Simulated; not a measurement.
# Simulated STM of Be(0001)-(2x2)-K, fcc site

Aim: Tersoff-Hamann images and vacuum spectra of Be(0001)-(2x2)-K, fcc site.

Calculated with an electronic-structure code; plane-wave DFT, r2SCAN, built-in PAW, in the first sound run; inputs show where later runs differ.

**1. The structure**

The cell holds 17 atoms: 16 Be and 1 K. Cell: a = 4.580 Å, b = 4.580 Å, c = 25.130 Å, α = 90.0°, β = 90.0°, γ = 60.0°. Vacuum lies along c.

**2. Relaxing the slab**

The structure is relaxed first, because levels and dipoles at a surface follow the positions of the outer atoms.

Contents of input.yaml:

```yaml
crystal:
  lattice:
    - [4.58, 0.0, 0.0]
    - [2.29, 3.9663963493, 0.0]
    - [0.0, 0.0, 25.1303114038]
  atoms:
    - { symbol: Be, position: [0.33333333, 0.33333333, 0.3382369547] }
    - { symbol: Be, position: [0.33333333, 0.83333333, 0.3382369547] }
    - { symbol: Be, position: [0.83333333, 0.33333333, 0.3382369547] }
    - { symbol: Be, position: [0.83333333, 0.83333333, 0.3382369547] }
    - { symbol: Be, position: [0.0, 0.0, 0.4096334038] }
    - { symbol: Be, position: [0.0, 0.5, 0.4096334038] }
    - { symbol: Be, position: [0.5, 0.0, 0.4096334038] }
    - { symbol: Be, position: [0.5, 0.5, 0.4096334038] }
    - { symbol: Be, position: [0.33333333, 0.33333333, 0.481029853] }
    - { symbol: Be, position: [0.33333333, 0.83333333, 0.481029853] }
    - { symbol: Be, position: [0.83333333, 0.33333333, 0.481029853] }
    - { symbol: Be, position: [0.83333333, 0.83333333, 0.481029853] }
    - { symbol: Be, position: [0.0, 0.0, 0.5524263021] }
    - { symbol: Be, position: [0.0, 0.5, 0.5524263021] }
    - { symbol: Be, position: [0.5, 0.0, 0.5524263021] }
    - { symbol: Be, position: [0.5, 0.5, 0.5524263021] }
    - { symbol: K, position: [0.1666666667, 0.1666666667, 0.6617630453] }
kpoints:
  mp_grid: { grid: [7, 7, 1] }
hamiltonian:
  xc: r2scan
scf:
  occupations: { method: fermi_dirac, width: 0.1 }
  convergence: { dr2_threshold: 1.0e-08 }
efield:
  axis: 3
  dipole_correction: true
  ramp_position: 0.97
  ramp_width: 0.06
relax:
  f_tol: 0.015
  max_steps: 90
  constraints: [{ sites: [0, 1, 2, 3, 4, 5, 6, 7] }]
output:
  write_potential: true
  write_density: true
  volumetric_format: npy
```

Run with:

```bash
$ dft run input.yaml --threads 4 --pin off --max-ram 6144MiB --backend cpu --events-out ev --progress --plain --runs-dir out
```

Numbers of over 12 decimals in the logs are rounded to 6 here.

Output:

```text
Engine: dft, aarch64-unknown-linux-gnu
Pseudopotentials: kind: paw
Pseudopotential: Be, paw, valence charge 2, recommended cutoff 500 eV (meta_gga), Be.paw
Pseudopotential: K, paw, valence charge 9, recommended cutoff 500 eV (meta_gga), K.paw
Functional definition: r2SCAN
  parameter k0 = 0.174
  parameter k1 = 0.065
  parameter a1 = 4.9479
  exchange = r2scan_x(k0 = k0, k1 = k1, a1 = a1)
  correlation = r2scan_c
Crystal: 17 atoms, lattice volume = 456.520 Å³
Basis set: ecut = 500 eV, 11677 PW (Γ), exchange–correlation on 144×144×768 points (64 copies of the dense FFT grid, shifted against one another)
Bands: 38, of which v1, the nominal top of the filled ones, is band 21 counted from 1 (20 counted from 0)
Symmetry: 6 space group operations
Space group: P3m1 (ITA 156), of the structure as read, at distance tolerance 7.7e-5 Å
k-points: 8 of 49 (time reversal used)
Non-local potential: Be, projectors of the file, l = 0: 2, l = 1: 2, l = 2: 1
Non-local potential: K, projectors of the file, l = 0: 3, l = 1: 2, l = 2: 2
PAW form: soft (Blöchl's): semilocal exchange-correlation on the pseudo side does not see the compensation charge
PAW frozen core: Be, regenerated for the run's functional (the file was generated under x = pbe(κ = 0.804, μ = 0.219515), c = pbe(β = 0.066725))
PAW frozen core: K, regenerated for the run's functional (the file was generated under x = pbe(κ = 0.804, μ = 0.219515), c = pbe(β = 0.066725))
PAW one-centre angular grid: Be, 302 points (default); XC on 255 of its mesh's 2635 points in the sphere
PAW one-centre angular grid: K, 302 points (default); XC on 160 Gauss nodes
Initial density: superposition of atomic densities (neutral atoms: chi_scale 0, normalization atom), corrected by the library's trained network
Initial wavefunctions: pseudopotential atomic-orbital guess
Functional: x = r2scan, c = r2scan; τ floored in thin density (d = 2e-4 eV/Å³)
SCF iter   1: F=—  HF=-3032.483526 eV  |F-HF|=—  |Δ(HF+E_count)|=         —  Δρ=3.22e-3  dr2=4.67e-1  dr2_τ=3.76e-1  ethr=1.77e-3  p=0.309 e·Å  D=1.22e-1 V/Å  ΔV_dip=-3.07 eV  dr2_dipole=1.15e-1  V_vac-E_F(+/−)=2.40/5.48 eV  ⟨swp⟩=13.0  Hψ=2671  notcnv=0  defer=36
efield: sawtooth ramp at fractional position 0.9700 (set: `efield.ramp_position`, or a place that a band, a saddle search or an elastic batch's reference lends), width 0.0600; the density the first Hamiltonian is built on has a dipole p = 0.309 e·Å; the dipole correction subtracts the counter field D = 1.22e-1 V/Å, which shifts the + side's vacuum level by -3.07 eV against the − side's; the planar-averaged density in the ramp window peaks in size at 2.6e-5 e/Å³
preconditioner: auto → LDOS  [metal: Δε(μ)=0.024 eV  Ē_g=7.706 eV  σ=0.100 eV  W_gap=0.06  n_scr=56 (ndim 8)  ℏωp=10.0 eV  f_vac=0.502  D(μ)=4.81/eV (n_scr^D=10)  β→1.0]
SCF iter   2: F=—  HF=-3032.568526 eV  |F-HF|=—  |Δ(HF+E_count)|=   8.50e-2  Δρ=1.39e-3  dr2=9.89e-2  dr2_τ=3.70e-4  ethr=1.14e-3  p=0.299 e·Å  D=1.18e-1 V/Å  ΔV_dip=-2.98 eV  dr2_dipole=6.60e-2  V_vac-E_F(+/−)=2.39/5.37 eV  ⟨swp⟩=4.1  Hψ=625  notcnv=0  defer=48
SCF iter   3: F=—  HF=-3032.567818 eV  |F-HF|=—  |Δ(HF+E_count)|=   7.08e-4  Δρ=9.17e-4  dr2=1.90e-2  dr2_τ=1.06e-4  ethr=2.41e-4  p=0.286 e·Å  D=1.13e-1 V/Å  ΔV_dip=-2.85 eV  dr2_dipole=5.59e-3  V_vac-E_F(+/−)=2.49/5.34 eV  ⟨swp⟩=2.8  Hψ=445  notcnv=0  defer=48
SCF iter   4: F=—  HF=-3032.564366 eV  |F-HF|=—  |Δ(HF+E_count)|=   3.45e-3  Δρ=2.58e-4  dr2=8.59e-4  dr2_τ=1.37e-5  ethr=4.64e-5  p=0.282 e·Å  D=1.12e-1 V/Å  ΔV_dip=-2.81 eV  dr2_dipole=1.02e-6  V_vac-E_F(+/−)=2.54/5.35 eV  ⟨swp⟩=3.1  Hψ=520  notcnv=0  defer=48
SCF iter   5: F=—  HF=-3032.564284 eV  |F-HF|=—  |Δ(HF+E_count)|=   8.23e-5  Δρ=6.08e-5  dr2=9.33e-5  dr2_τ=9.16e-7  ethr=2.09e-6  p=0.281 e·Å  D=1.11e-1 V/Å  ΔV_dip=-2.79 eV  dr2_dipole=3.90e-10  V_vac-E_F(+/−)=2.56/5.35 eV  ⟨swp⟩=2.8  Hψ=554  notcnv=0  defer=48
SCF iter   6: F=—  HF=-3032.564322 eV  |F-HF|=—  |Δ(HF+E_count)|=   3.79e-5  Δρ=4.05e-5  dr2=3.53e-5  dr2_τ=5.23e-7  ethr=2.27e-7  p=0.279 e·Å  D=1.11e-1 V/Å  ΔV_dip=-2.78 eV  dr2_dipole=2.02e-6  V_vac-E_F(+/−)=2.57/5.35 eV  ⟨swp⟩=2.2  Hψ=419  notcnv=0  defer=48
SCF iter   7: F=—  HF=-3032.564325 eV  |F-HF|=—  |Δ(HF+E_count)|=   2.92e-6  Δρ=2.84e-5  dr2=6.26e-6  dr2_τ=3.44e-7  ethr=8.61e-8  p=0.278 e·Å  D=1.10e-1 V/Å  ΔV_dip=-2.77 eV  dr2_dipole=2.76e-7  V_vac-E_F(+/−)=2.59/5.36 eV  ⟨swp⟩=2.2  Hψ=419  notcnv=0  defer=48
SCF iter   8: F=—  HF=-3032.564343 eV  |F-HF|=—  |Δ(HF+E_count)|=   1.82e-5  Δρ=4.75e-6  dr2=1.07e-6  dr2_τ=6.46e-9  ethr=1.53e-8  p=0.278 e·Å  D=1.10e-1 V/Å  ΔV_dip=-2.77 eV  dr2_dipole=5.17e-7  V_vac-E_F(+/−)=2.59/5.36 eV  ⟨swp⟩=2.1  Hψ=470  notcnv=0  defer=48
SCF iter   9: F=—  HF=-3032.564343 eV  |F-HF|=—  |Δ(HF+E_count)|=   1.41e-7  Δρ=1.31e-6  dr2=5.02e-8  dr2_τ=8.00e-10  ethr=2.62e-9  p=0.278 e·Å  D=1.10e-1 V/Å  ΔV_dip=-2.76 eV  dr2_dipole=1.80e-8  V_vac-E_F(+/−)=2.59/5.36 eV  ⟨swp⟩=2.2  Hψ=372  notcnv=0  defer=48
SCF iter  10: F=-3032.564343 eV  HF=-3032.564343 eV  |F-HF|=2.61e-10  |Δ(HF+E_count)|=   3.19e-8  Δρ=2.67e-7  dr2=1.74e-9  dr2_τ=2.09e-11  ethr=2.44e-11  p=0.278 e·Å  D=1.10e-1 V/Å  ΔV_dip=-2.76 eV  dr2_dipole=5.56e-11  V_vac-E_F(+/−)=2.59/5.36 eV  ⟨swp⟩=10.5  Hψ=1821  notcnv=0
SCF 1 converged in 10 iterations: F = -3032.564343 eV  dr2 = 1.74e-9
  greatest PAW one-centre occupation: 0.989 electrons in one spin orbital (limit 2), on the K atom at site 16 (counted from 0), in its partial waves of l = 0
relax step   1: F+E_penalty+E_count = -3032.56434310 eV  Δ(F+E_penalty+E_count) = +0.000e0 eV  max|allowed force component| = 3.342e-1 eV/Å  Δτ_max = 0.0000 Å  (10 SCF iters, accepted)
Initial density: handed on by an earlier stage of this run
Initial wavefunctions: those handed on with the density
iter 1 solved again at ethr=5.93e-4 eV; its pass at ethr=3.10e-3 eV (dr2=2.43e-1 eV) is discarded
SCF iter   1: F=—  HF=-3032.725750 eV  |F-HF|=—  |Δ(HF+E_count)|=         —  Δρ=1.52e-3  dr2=2.57e-1  dr2_τ=1.08e0  ethr=5.93e-4  p=0.278 e·Å  D=1.10e-1 V/Å  ΔV_dip=-2.76 eV  dr2_dipole=1.28e-1  V_vac-E_F(+/−)=2.60/5.37 eV  ⟨swp⟩=1.0  Hψ=1517  notcnv=0  defer=43
[...]
SCF 4 converged in 9 iterations: F = -3032.596584 eV  dr2 = 2.46e-9
relax step   4: F+E_penalty+E_count = -3032.59658358 eV  Δ(F+E_penalty+E_count) = -2.166e-4 eV  max|allowed force component| = 1.294e-3 eV/Å  Δτ_max = 0.0083 Å  (9 SCF iters, accepted)
NSCF: frozen V_eff on 8 k-points
the band table was solved once a step of the walk had ended and its energy, with any forces and stress, was formed, with the checks that follow a solve (2454 applications of the Hamiltonian). They found nothing against the state; the energy, forces and stress were not computed again (output.eigenvalues in the input reference)
iter 1 solved again at ethr=5.95e-12 eV; its pass at ethr=3.10e-3 eV (dr2=2.44e-9 eV) is discarded
SCF iter   1: F=—  HF=-3032.596584 eV  |F-HF|=—  |Δ(HF+E_count)|=         —  Δρ=1.54e-7  dr2=2.47e-9  dr2_τ=4.37e-12  ethr=5.95e-12  p=0.273 e·Å  D=1.08e-1 V/Å  ΔV_dip=-2.72 eV  dr2_dipole=1.27e-9  V_vac-E_F(+/−)=2.64/5.36 eV  ⟨swp⟩=1.0  Hψ=905  notcnv=0
efield: sawtooth ramp at fractional position 0.9700 (kept from the solve that this one continues, or follows in the run), width 0.0600; the density the first Hamiltonian is built on has a dipole p = 0.273 e·Å; the dipole correction subtracts the counter field D = 1.08e-1 V/Å, which shifts the + side's vacuum level by -2.72 eV against the − side's; the planar-averaged density in the ramp window peaks in size at 1.1e-5 e/Å³
preconditioner: auto → LDOS  [metal: Δε(μ)=0.048 eV  Ē_g=7.782 eV  σ=0.100 eV  W_gap=0.12  n_scr=56 (ndim 8)  ℏωp=10.0 eV  f_vac=0.484  D(μ)=5.29/eV (n_scr^D=10)  β→1.0]
SCF iter   2: F=-3032.596584 eV  HF=-3032.596584 eV  |F-HF|=1.81e-10  |Δ(HF+E_count)|=  7.91e-11  Δρ=7.79e-8  dr2=2.74e-10  dr2_τ=1.29e-12  ethr=5.95e-12  p=0.273 e·Å  D=1.08e-1 V/Å  ΔV_dip=-2.72 eV  dr2_dipole=9.31e-11  V_vac-E_F(+/−)=2.64/5.36 eV  ⟨swp⟩=8.1  Hψ=1501  notcnv=0
WARN: efield: at this solve's end the planar-averaged density reaches 1.08e-5 e/Å³ inside the ramp window [0.9302, 0.0698] (bound 1e-5 e/Å³); the window's nearer edge stands 6.61 Å from this solve's nearest atom along the axis. Its work functions, free energy, forces, stress, dipole, levels and responses can be off, and this figure does not tell by how much. A short vacuum, a low `basis.ecutwfc` or `basis.ecutrho_ratio` and negative occupations (`scf.occupations.method`) can put density there. See the manual's quickstart, § The vacuum guard
SCF 5 converged in 2 iterations: F = -3032.596584 eV  dr2 = 2.74e-10
NSCF: frozen V_eff on 8 k-points
the band table was solved once a step of the walk had ended and its energy, with any forces and stress, was formed, with the checks that follow a solve (1637 applications of the Hamiltonian). They found nothing against the state; the energy, forces and stress were not computed again (output.eigenvalues in the input reference)
WARN: The output density's exchange-correlation potential varies sharply where the density is thin. Do not read a vacuum level from v_tot or v_xc, or from such a field of the output density. On a cell that repeats whose density bears no net charge and no dipole along the vacuum's axis use v_es (v_loc + v_h of the components); under efield.dipole_correction with no amplitude use v_es + v_field, which holds any externa [...]
SCF converged after 2 iterations
Free energy (F): -3032.596584 eV
Harris-Foulkes:  -3032.596584 eV  (|F-HF|=1.81e-10)
Internal energy: -3032.434088 eV  (E = F + TS)
E sigma→0 (E₀):  -3032.515336 eV
Entropy (-TS):   -0.162495 eV (-9.559 meV/atom)
Fermi energy:    0.073198 eV
Dipole field:    D = 0.108385 V/Å  (p = 0.273443 e·Å, saw-weighted, corrected)
Work function:   Φ+ = 2.6373 eV   Φ− = 5.3612 eV
Levels:          The Fermi level and band energies are counted from a zero that moves with the ramp; work functions are not
Vacuum region:   at the solve's end the planar-averaged density reaches 1.08e-5 e/Å³ inside the ramp window [0.9302, 0.0698] (bound 1e-5 e/Å³)
--- Per-component energies (eV) ---
  E_band       = -291.947811
  E_kinetic    = 564.228276
  E_local      = -13065.341387  (includes V_loc(G=0)·N_el)
  E_nonlocal   = 80.585981
  E_hartree    = 6338.479417
  E_xc         = -426.442459
  E_vxc        = -528.177280  (∫ρ·V_xc dr)
  E_paw        = -1761.863630  (= ΣΔE_a)
  E_vpaw       = -45.738757  (= ΣTr[D̂ρ^β])
  E_aug_tail   = -0.000007  (compensation charges beyond the density's cutoff)
  E_vtau       = 24.869016  (kinetic-family band-sum trace: ∫τ·v_τ [+ j·A + Jᵃ·Aᵃ] dr)
  E_efield     = 0.014819  (sawtooth field / dipole correction)
  E_vefield    = 0.667894  (∫n·V_field dr)
  E_ewald      = 5238.293521
  E_core_change = -0.388618  (= ΣΔE_core)
  E_smearing   = -0.162495  (= −TS)
  E_closure    = 0.000000  (closes the sum)
  Σ components = -3032.596584   (vs F -3032.596584, Δ=0.00e0)
--- Forces (eV/Å), atoms counted from 1 ---
  atom   1  Be     0.01120262     0.00646783    -0.09256669
  atom   2  Be     0.00000000    -0.01293567    -0.09256669
  atom   3  Be    -0.01120262     0.00646783    -0.09256669
  atom   4  Be    -0.00000000     0.00000000    -0.10092003
  atom   5  Be    -0.00225791    -0.00130360     0.09051182
  atom   6  Be     0.00000000     0.00260721     0.09051182
  atom   7  Be     0.00225791    -0.00130360     0.09051182
  atom   8  Be    -0.00000000    -0.00000000     0.10665003
  atom   9  Be    -0.00018688    -0.00010790     0.00001089
  atom  10  Be     0.00000000     0.00021579     0.00001089
  atom  11  Be     0.00018688    -0.00010790     0.00001089
  atom  12  Be     0.00000000     0.00000000    -0.00030108
  atom  13  Be    -0.00047557    -0.00027457    -0.00035971
  atom  14  Be     0.00000000     0.00054915    -0.00035971
  atom  15  Be     0.00047557    -0.00027457    -0.00035971
  atom  16  Be     0.00000000    -0.00000000     0.00043144
  atom  17  K      0.00000000    -0.00000000     0.00129323
  max |Σ_I F_I| component: 5.75e-5 eV/Å
--- Band table (eV; the first three rows and the last of 8) ---
  k-point 0: bands = [... 17 lower, -1.9935, -1.8025, -1.7944, -1.7944, -0.4324, 1.8479, 2.9276, 2.9322, ... 13 higher]
  k-point 1: bands = [... 17 lower, -1.6548, -1.5161, -1.5159, -0.9864, -0.2221, 2.0548, 2.8274, 2.8335, ... 13 higher]
  k-point 2: bands = [... 17 lower, -1.4652, -0.4664, -0.4535, -0.4412, 0.3928, 2.1565, 2.6596, 3.2058, ... 13 higher]
  k-point 7: bands = [... 17 lower, -0.7842, -0.0863, -0.0557, 0.0258, 1.1585, 1.2656, 1.3188, 1.6879, ... 13 higher]
--- Relaxed structure (4 steps of the walk, 4 accepted, 0 SCFs on fresh bases) ---
  F+E_penalty+E_count = -3032.59658358 eV   max|allowed force component| = 1.294e-3 eV/Å
  atoms:
    - { symbol: Be, position: [0.333333, 0.333333, 0.3382369547] }
    - { symbol: Be, position: [0.333333, 0.833333, 0.3382369547] }
    - { symbol: Be, position: [0.833333, 0.333333, 0.3382369547] }
    - { symbol: Be, position: [0.833333, 0.833333, 0.3382369547] }
    - { symbol: Be, position: [1.3605674337605947e-17, 1.360567433760595e-17, 0.409633] }
    - { symbol: Be, position: [0.0, 0.5, 0.409633] }
    - { symbol: Be, position: [0.5, 1.360567433760595e-17, 0.409633] }
    - { symbol: Be, position: [0.5, 0.5, 0.409633] }
    - { symbol: Be, position: [0.333851, 0.333851, 0.481337] }
    - { symbol: Be, position: [0.333851, 0.832299, 0.481337] }
    - { symbol: Be, position: [0.832299, 0.333851, 0.481337] }
    - { symbol: Be, position: [0.833333, 0.833333, 0.481048] }
    - { symbol: Be, position: [-0.00090646, -0.00090646, 0.552781] }
    - { symbol: Be, position: [-0.00090646, 0.501813, 0.552781] }
    - { symbol: Be, position: [0.501813, -0.00090646, 0.552781] }
    - { symbol: Be, position: [0.5, 0.5, 0.555301] }
    - { symbol: K, position: [0.166667, 0.166667, 0.667256] }
```

Elapsed: 40 s, on 4 threads of Arm Neoverse V2, shared host; peak memory 1.6 GiB.

Step by step:

```csv
step,energy less that of the first step (eV),largest force component (eV/Å)
1,0.0000,0.3342
2,-0.0303,0.0835
3,-0.0320,0.0293
4,-0.0322,0.0013
```

The run keeps the 6 symmetry operations that it works with, so distortions that break them were not tested.

The atoms that moved most (Å):

| atom | dx | dy | dz | length |
| --- | --- | --- | --- | --- |
| K17 | 0.000 | 0.000 | 0.138 | 0.138 |
| Be16 | 0.000 | 0.000 | 0.072 | 0.072 |
| Be15 | 0.006 | -0.004 | 0.009 | 0.011 |
| Be14 | 0.000 | 0.007 | 0.009 | 0.011 |
| Be13 | -0.006 | -0.004 | 0.009 | 0.011 |
| Be9 | 0.004 | 0.002 | 0.008 | 0.009 |
| Be10 | 0.000 | -0.004 | 0.008 | 0.009 |
| Be11 | -0.004 | 0.002 | 0.008 | 0.009 |

Numbers from this step:

```yaml
energy_at_zero_smearing: -3032.5153 eV
work_function_upper_face: 2.637 eV
work_function_lower_face: 5.361 eV
dipole_along_the_normal: 0.2734 e·Å
step_between_the_vacuum_levels: -2.724 eV
```

The relaxation took 4 steps and lowered the energy by 0.032 eV; the largest force on the free atoms ends at 0.0013 eV/Å.

The work function of the upper face is 2.64 eV.

[end of part 1 of 3]

[Logs are printed without paths, hosts, clocks, repeated set-up lines and the standing remarks that a program may print on its own settings, such as how far it seeks lower states.]

[Hosts, paths, dates, database ids (printed as entryN), source tags and the programs' standing remarks are cut or masked in the printed files.]
